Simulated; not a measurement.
# SiO2 (P4_2/mnm): V_Si, q = −1, part 2 of 2

Wanted: the geometry of V_Si at charge −1 in SiO2 (P4_2/mnm), and the states that it brings. We take a cell of 96 host atoms with 1 Si taken out.

Plane-wave PAW DFT, r2SCAN; relaxation and single points of a defect supercell at fixed charge in a uniform background.

So far: The starting structure; Relaxation, r2SCAN.

**2. Relaxation, r2SCAN (continued)**

Level of this step: plane-wave PAW DFT, r2SCAN; relaxation of all atoms of a defect supercell at fixed charge in a uniform background; PAW set soft_1.

The steps of the relaxation:

| step | energy less that of the first step (eV) | largest force component (eV/Å) |
| --- | --- | --- |
| 1 | 0.0000 | 4.4156 |
| 2 | -2.7907 | 2.8868 |
| 3 | -4.6212 | 0.8461 |
| 4 | -4.7539 | 0.3227 |
| 5 | -4.6634 | 0.7988 |
| 6 | -4.7887 | 0.1932 |
| 7 | -4.6262 | 0.7208 |
| 8 | -4.8012 | 0.0823 |
| 9 | -4.7533 | 0.5380 |
| 10 | -4.8039 | 0.0904 |
| 11 | -4.8049 | 0.0711 |
| 12 | -4.7805 | 0.3163 |
| 13 | -4.8060 | 0.0334 |
| 14 | -4.8015 | 0.1208 |
| 15 | -4.8064 | 0.0189 |
| 16 | -4.8064 | 0.0218 |
| 17 | -4.8065 | 0.0111 |

Relaxation steps 5, 7, 9, 12, 14 were tried and not accepted.

The atoms that moved most (Å, from the sites as typed, ahead of the random displacement):

| atom | dx | dy | dz | length |
| --- | --- | --- | --- | --- |
| O81 | 0.025 | -0.102 | 0.131 | 0.168 |
| O83 | -0.040 | 0.062 | 0.113 | 0.135 |
| O22 | 0.067 | -0.054 | -0.103 | 0.134 |
| O24 | -0.065 | 0.050 | -0.101 | 0.130 |
| Si14 | -0.004 | -0.001 | 0.098 | 0.098 |
| O79 | -0.061 | -0.051 | -0.006 | 0.079 |
| Si74 | -0.017 | 0.023 | -0.070 | 0.075 |
| O88 | 0.055 | 0.050 | 0.008 | 0.075 |

The largest force component ends at 0.0111 eV/Å, within the tolerance of 0.02 eV/Å. The energy fell by 4.81 eV, counted from the randomly displaced start.

The atoms nearest to the centre after the run:

| atom | distance (Å) |
| --- | --- |
| O88 | 1.885 |
| O24 | 1.890 |
| O79 | 1.892 |
| O83 | 1.892 |
| O22 | 1.894 |
| O81 | 1.918 |
| Si14 | 2.571 |
| Si74 | 2.598 |

**3. Single point**

The relaxed structure is kept and the sampling changed to a 2×2×2 shifted mesh. This run also reports how far each state near the gap is spread, and the spin density at the nuclei.

The sampling is now a 2×2×2 shifted mesh.

File qm1_M1.point/input.yaml:

```yaml
crystal:
  checkpoint: "../qm1_M1.relax.run"
  host: checkpoint
total_charge: -1
basis:
  ecutwfc: 500
  xc_grid: 2
hamiltonian:
  xc: r2scan
  pseudopotentials: { kind: paw, paw: { folder: soft_1 } }
kpoints:
  mp_grid: { grid: [2, 2, 2], shift: [0.5, 0.5, 0.5] }
magnetization:
  spin_polarized: true
  initial_magnetization: 1
  spin_locking: { lock_magnetization: hard }
scf:
  occupations: { method: fermi_dirac, width: 0.01 }
  max_iter: 80
output:
  forces: true
  eigenvalues: true
  charged_corrections:
    epsilon: [3.41, 3.41, 3.58]
    static_epsilon: [11.6, 11.6, 9.01]
    defect_position: [0.5, 0.5, 0.5]
  eigenstates: { localisation: true }
  populations: true
  efg: {}
checkpoint:
  read: "../qm1_M1.relax.run"
  write: "../qm1_M1.point.run"
  compress: false
  write_wavefunctions: false
  write_every: 100000
```

The run is started by

```console
$ dft run input.yaml --threads 4 --pin off --max-ram 15073MiB --backend cpu --events-out ev --progress --plain --runs-dir out
```

Numbers of over 12 decimals in the logs are rounded to 6 here.

What it wrote:

```text
[...]
crystal.checkpoint: the structure is that of <dir>, a `relax` run, at its step 17: its result, under r2scan at a charge of -1 e; 95 atoms read, 0 with a starting moment; crystal.structure_sha256 for this input is
[...]
Crystal: 95 atoms, lattice volume = 747.688 Å³
Basis set: ecut = 500 eV, 18959 PW (Γ), exchange–correlation on 150×150×180 points (8 copies of the dense FFT grid, shifted against one another)
Bands: 350, of which v1, the nominal top of the filled ones, is band 255 counted from 1 (254 counted from 0)
Symmetry: 1 space group operations
[...]
k-points: 4 of 8 (time reversal used)
[...]
Stability of the state it starts from, as read at its close in the collinear treatment: not read, because the mixer in use, unlike msr1, does not test its closes by its own steps (another_mixer); its run was given moments
Starting moments: Σ|m| = 1 μB on 95 of 95 sites; this step starts from the density that it was given
[...]
SCF iter  18: F=-56285.403779 eV  HF=-56285.403779 eV  |F-HF|=1.10e-8  |Δ(HF+E_count)|=   1.30e-8  Δρ=1.61e-6 (↑1.61e-6 ↓1.57e-6)  dr2=4.12e-8  dr2_τ=6.55e-10  dr2_m=1.12e-9  M=1.000 μB ∫|m|=2.607 μB  ethr=1.96e-11  ⟨swp⟩=18.1  Hψ=16548  notcnv=0
SCF 1 converged in 18 iterations: F = -56285.403779 eV  dr2 = 4.12e-8
[...]
this state was not tested for a lower state beside it, because the mixer in use, unlike msr1, does not test its closes by its own steps (another_mixer; see scf.mixing.algorithm and scf.lower_state_search)
SCF converged after 18 iterations
Magnetization: 1.0000 μB (255.0000 up, 254.0000 down)
Absolute magnetization: 2.6127 μB (∫|ρ↑−ρ↓|, with the PAW one-centre terms)
[...]
Per-site moments (μB) at R_I (Å): [(-0.00016478, 0.721842), (-2.4644871027939286e-5, 0.723677), (5.621922124104413e-5, 0.724252), [... 92 left out ...]
Free energy (F): -56285.403779 eV
[...]
Internal energy: -56285.403553 eV  (E = F + TS)
E sigma→0 (E₀):  -56285.403666 eV
Entropy (-TS):   -0.000226 eV (-0.002 meV/atom)
Fermi energy:    9.507390 (↑ 9.503676, ↓ 9.554889) eV
[...]
--- Forces (eV/Å), atoms counted from 1 ---
  atom   1  Si     0.00428476     0.02873184    -0.00881932
  atom   2  Si    -0.00999507    -0.03584078     0.01227822
  [... 11 atoms left out ...]
  atom  14  Si    -0.00649341     0.10078581    -0.35959253
  [... 7 atoms left out ...]
  atom  22  O     -0.08668225     0.00304799     0.18902069
  [... 1 atom left out ...]
  atom  24  O     -0.01479602    -0.04899839     0.11241863
  [... 19 atoms left out ...]
  atom  44  O     -0.07997616     0.03747513     0.01432589
  [... 9 atoms left out ...]
  atom  54  O      0.04175538     0.00424434    -0.04128058
  [... 19 atoms left out ...]
  atom  74  Si    -0.09232975     0.06795040     0.21914788
  [... 4 atoms left out ...]
  atom  79  O      0.04297727     0.04839578    -0.09603955
  [... 1 atom left out ...]
  atom  81  O     -0.09168205    -0.07527532    -0.07112952
  [... 1 atom left out ...]
  atom  83  O      0.00717813    -0.06949270    -0.07420618
  [... 4 atoms left out ...]
  atom  88  O     -0.05190849    -0.14194615    -0.01672569
  [... 7 atoms left out ...]
  max |Σ_I F_I| component: 1.78e-3 eV/Å
--- PAW observables at the nuclei: V_zz in 10²¹ V/m², potentials from the cell's mean, atoms counted from 1 ---
  [... 26 lines on atoms farther from the defect left out ...]
  atom  14  Si V_zz =    +3.000272   η = 0.6362   by run symmetry: allowed
            electrostatic potential = -1359.947312 V   contact ρ = 12843.155420 e/Å³   contact ρ_s (e/Å³): all electrons +0.007963, valence +0.007447
  [... 14 lines on atoms farther from the defect left out ...]
  atom  22  O  V_zz =   -10.543624   η = 0.1710   by run symmetry: allowed
[...]
atom  24  O  V_zz =    -9.650526   η = 0.3790   by run symmetry: allowed
[...]
atom  44  O  V_zz =   -10.499618   η = 0.1884   by run symmetry: allowed
[...]
atom  54  O  V_zz =   -10.487568   η = 0.2191   by run symmetry: allowed
[...]
atom  74  Si V_zz =    +2.919516   η = 0.7033   by run symmetry: allowed
[...]
atom  79  O  V_zz =    +5.435162   η = 0.8605   by run symmetry: allowed
[...]
atom  81  O  V_zz =   -14.276591   η = 0.5254   by run symmetry: allowed
[...]
atom  83  O  V_zz =    +7.515655   η = 0.0789   by run symmetry: allowed
[...]
atom  88  O  V_zz =    +5.486681   η = 0.3783   by run symmetry: allowed
[...]
F Makov-Payne    = n/a  (the rows are of the electrons' constant alone; dft place-levels tells what screens the charge)
[...]
--- Band table (eV; the first three rows and the last of 8) ---
[...]
[... further k-points left out ...]
--- Löwdin populations: 95 sites ---
  site symbol       q [e]    m [muB]
     0     Si      2.3544    -0.0006
     1     Si      2.3511    -0.0002
  [... 11 atoms left out ...]
    13     Si      2.3391     0.0016
  [... 7 atoms left out ...]
    21      O      6.6280    -0.3154
  [... 1 atom left out ...]
    23      O      6.6449     0.2739
  [... 19 atoms left out ...]
    43      O      6.7200     0.0001
  [... 9 atoms left out ...]
    53      O      6.7184     0.0234
  [... 19 atoms left out ...]
    73     Si      2.3382    -0.0198
  [... 4 atoms left out ...]
    78      O      6.6807    -0.1577
  [... 1 atom left out ...]
    80      O      6.5333     0.5165
  [... 1 atom left out ...]
    82      O      6.6695     0.2599
  [... 4 atoms left out ...]
    87      O      6.6897     0.1917
  [... 7 atoms left out ...]
  spilling = 0.011960 (of n_electrons = 509.000000)
```

It took 6.4 min on 4 threads of Arm Neoverse V2, shared host; peak memory 6.7 GiB.

The column dr2 measures how far the density is from self-consistency, as an energy; F and HF (Harris–Foulkes) agree once it is small.

Under r2SCAN at a 2×2×2 shifted mesh the largest force component on this structure is 0.36 eV/Å, so it isn't at rest in these settings.

States next to the filling edge at the first k-point, on the run's own zero (eigenstates.tsv). The participation number counts the atoms that a state is spread over, of 95; bands count from 0.

| spin | band | energy (eV) | occupation | participation | largest share on | share |
| --- | --- | --- | --- | --- | --- | --- |
| down | 248 | 8.979 | 1.00 | 20.2 | O79 | 0.13 |
| down | 249 | 9.038 | 1.00 | 20.8 | O88 | 0.15 |
| down | 250 | 9.158 | 1.00 | 14.7 | O83 | 0.19 |
| down | 251 | 9.275 | 1.00 | 9.0 | O83 | 0.28 |
| down | 252 | 9.379 | 1.00 | 12.5 | O24 | 0.19 |
| down | 253 | 9.451 | 1.00 | 15.7 | O24 | 0.17 |
| down | 254 | 9.702 | 0.00 | 9.5 | O81 | 0.23 |
| down | 255 | 9.920 | 0.00 | 12.5 | O81 | 0.20 |
| down | 256 | 16.664 | 0.00 | 85.5 | Si51 | 0.02 |
| down | 257 | 17.855 | 0.00 | 68.3 | Si62 | 0.03 |
| down | 258 | 18.104 | 0.00 | 60.7 | Si51 | 0.04 |
| up | 249 | 8.921 | 1.00 | 33.5 | O88 | 0.10 |
| up | 250 | 8.982 | 1.00 | 18.4 | O24 | 0.12 |
| up | 251 | 9.072 | 1.00 | 16.4 | O22 | 0.17 |
| up | 252 | 9.142 | 1.00 | 18.4 | O79 | 0.14 |
| up | 253 | 9.316 | 1.00 | 8.9 | O22 | 0.27 |
| up | 254 | 9.431 | 1.00 | 23.1 | O22 | 0.15 |
| up | 255 | 9.809 | 0.00 | 12.5 | O22 | 0.21 |
| up | 256 | 16.654 | 0.00 | 85.6 | Si51 | 0.02 |
| up | 257 | 17.854 | 0.00 | 68.3 | Si62 | 0.03 |
| up | 258 | 18.100 | 0.00 | 60.7 | Si51 | 0.05 |
| up | 259 | 18.166 | 0.00 | 65.2 | Si49 | 0.04 |

Under r2SCAN at the first k-point of a 2×2×2 shifted mesh, the highest filled state is spin down, spread over 16 of 95 atoms, and the lowest empty one, 0.25 eV above it, is spin down, spread over 9 of 95 atoms.

Valence electrons by atom (Löwdin), nearest atoms first, with the excess over far atoms of the same element, which can also hold differences between inequivalent host sites (the log counts sites from 0):

| atom | distance from the centre (Å) | electrons | excess |
| --- | --- | --- | --- |
| O88 | 1.88 | 6.690 | -0.046 |
| O24 | 1.89 | 6.645 | -0.091 |
| O79 | 1.89 | 6.681 | -0.055 |
| O83 | 1.89 | 6.669 | -0.066 |
| O22 | 1.89 | 6.628 | -0.107 |
| O81 | 1.92 | 6.533 | -0.202 |
| Si14 | 2.57 | 2.339 | -0.009 |
| Si74 | 2.60 | 2.338 | -0.010 |

The largest moments in the atoms' spheres: O81 0.40, O22 -0.24, O24 0.21, O83 0.20, O88 0.15, O79 -0.12 μB.

**4. Results**

```yaml
charge: −1
total_moment: 1.00 μB, locked in the input
energy_over_the_lowest_state_of_this_charge_uncorrected: 0.04 eV
energy_gained_in_the_first_finished_relaxation_of_this_state_as_set_up: 4.81 eV, from the randomly displaced start
largest_displacement_from_the_ideal_sites: 0.17 Å
atoms_nearest_to_the_centre: O 1.88, O 1.89, O 1.89, O 1.89, O 1.89, O 1.92 Å
highest_filled_state_at_the_first_k_point: spin down, spread over 16 of 95 atoms
lowest_empty_state_at_the_first_k_point: 0.25 eV above it, spin down, spread over 9 of 95 atoms
largest_moment_in_an_atom_s_sphere: 0.40 μB on O81
```

**Reading.** With three holes on this vacancy, spin 3/2 (3 μB) is the likely ground state, so this state at a lower moment may be an excited one. At charge −1 the cell relaxes by 4.81 eV from its start (a figure that depends in part on that start) in its first finished relaxation; after the last one (r2SCAN) atoms stand up to 0.17 Å from the ideal sites; at the first k-point the highest filled state is spread over 16 of 95 atoms and the lowest empty one lies 0.25 eV above it. Another run of this charge, with another spin or start, lies 0.04 eV lower under r2SCAN at a 2×2×2 shifted mesh, a margin that sampling or further relaxation can turn. The energy fell by 4.806 eV from the randomly displaced start; against the sites as typed, O81 ends farthest off, by 0.17 Å. What this leaves open: r2SCAN makes the gap too small and tends to spread out bound carriers; force components of up to 0.36 eV/Å remain in a run at the final settings.

[Logs are printed without paths, hosts, clocks, repeated set-up lines and the standing remarks that a program may print on its own settings, such as how far it seeks lower states.]

[Hosts, paths, dates, database ids (printed as entryN), source tags and the programs' standing remarks are cut or masked in the printed files.]

[A defect's name tells the site on which it was built; relaxed atoms can leave that site.]

[For some hosts the program warned that the k-mesh of the response run may be too coarse for force constants and the static dielectric constant; such warnings are not shown here.]
